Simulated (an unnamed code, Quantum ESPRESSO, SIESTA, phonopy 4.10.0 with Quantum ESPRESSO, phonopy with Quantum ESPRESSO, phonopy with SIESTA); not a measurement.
## Li3TeCl (Pm-3m): converging finite-displacement phonons: force constants by phonopy, Quantum ESPRESSO PBEsol (own cell)

phonopy 4.10.0 with Quantum ESPRESSO 7.5; DFT PBEsol, plane waves, GBRV ultrasoft pseudopotentials.

The structure was built from a prototype and need not be the compound's stable phase.

Symmetry: Pm-3m, No. 221, cubic system. Conventional cell: a = 5.137 Å, b = 5.137 Å, c = 5.137 Å, α = 90.00°, β = 90.00°, γ = 90.00°. Cl has 12 Li at 3.63 Å nearest. Nearest to Te lie 6 Li at 2.57 Å. Nearest to Li lie 2 Te at 2.57 Å. Farther neighbours and most contacts between anions are not listed.

Numbers from this step:

```
highest optical zone-centre mode (no LO-TO term) : 511.5 cm⁻¹
lowest optical zone-centre mode                  : -175.6 cm⁻¹
```

No LO-TO term; unit eigenvectors of the mass-weighted matrix. The modes at Γ (shares of kinetic energy by element, %) (negative means imaginary):

```tsv
mode	frequency (cm⁻¹)	symmetry	Cl %	Te %	Li %
1	-175.6	T1u	21	0	79
2	-175.6	T1u	21	0	79
3	-175.6	T1u	21	0	79
4	-162.4	T2u	0	0	100
5	-162.4	T2u	0	0	100
6	-162.4	T2u	0	0	100
7	0.0	T1u	19	69	11
8	0.0	T1u	19	69	11
9	0.0	T1u	19	69	11
10	73.1	T1u	60	26	14
11	73.1	T1u	60	26	14
12	73.1	T1u	60	26	14
13	511.5	T1u	0	5	95
14	511.5	T1u	0	5	95
15	511.5	T1u	0	5	95
```

Displacements in mode 2 (-175.6 cm⁻¹), the largest set to 1:
```
Cl1 -0.32  0.00  0.00
Te2 -0.02  0.00  0.00
Li3  1.00  0.00  0.00
Li4  1.00  0.00  0.00
Li5  0.02  0.00  0.00
```

Displacements in mode 4 (-162.4 cm⁻¹), the largest set to 1:
```
Cl1  0.00  0.00  0.00
Te2  0.00  0.00  0.00
Li3  0.31 -0.14  0.00
Li4 -0.31  0.00 -1.00
Li5  0.00  0.14  1.00
```

The lowest optical mode at Γ is imaginary, 176i cm⁻¹.

Q: Write an input that reproduces this.

The system, level and task follow from the heading and the kind of results. Meshes, cutoffs and thresholds can't be read from the results; these are the ones that the run used.

Contents of phonons.py:

```python
import numpy as np
import phonopy

ph = phonopy.load('phonopy_disp.yaml', produce_fc=False, is_nac=False)
f = np.load('forces.npy')
ph.forces = f - f.mean(axis=1, keepdims=True)
ph.produce_force_constants()
ph.symmetrize_force_constants()
ph.run_qpoints([[0, 0, 0]])
print('THz', np.round(ph.qpoints.frequencies[0], 3))
ph.set_irreps([0, 0, 0], degeneracy_tolerance=0.05)
ph.show_irreps()
```

Started as:

```sh
$ python phonons.py
```

Run time: 47 s on 4 threads of Arm Neoverse V1, shared host (Quantum ESPRESSO, forces on displaced supercells, PBEsol, Li3TeCl, 5 atoms, k-mesh 4×4×4, supercell 1×1×1).

[Host names and launcher messages were left out of these logs when they were recorded.]

[Logs are printed without paths, hosts, clocks, repeated set-up lines and the standing remarks that a program may print on its own settings, such as how far it seeks lower states.]

[Hosts, paths, dates, database ids (printed as entryN), source tags and the programs' standing remarks are cut or masked in the printed files.]
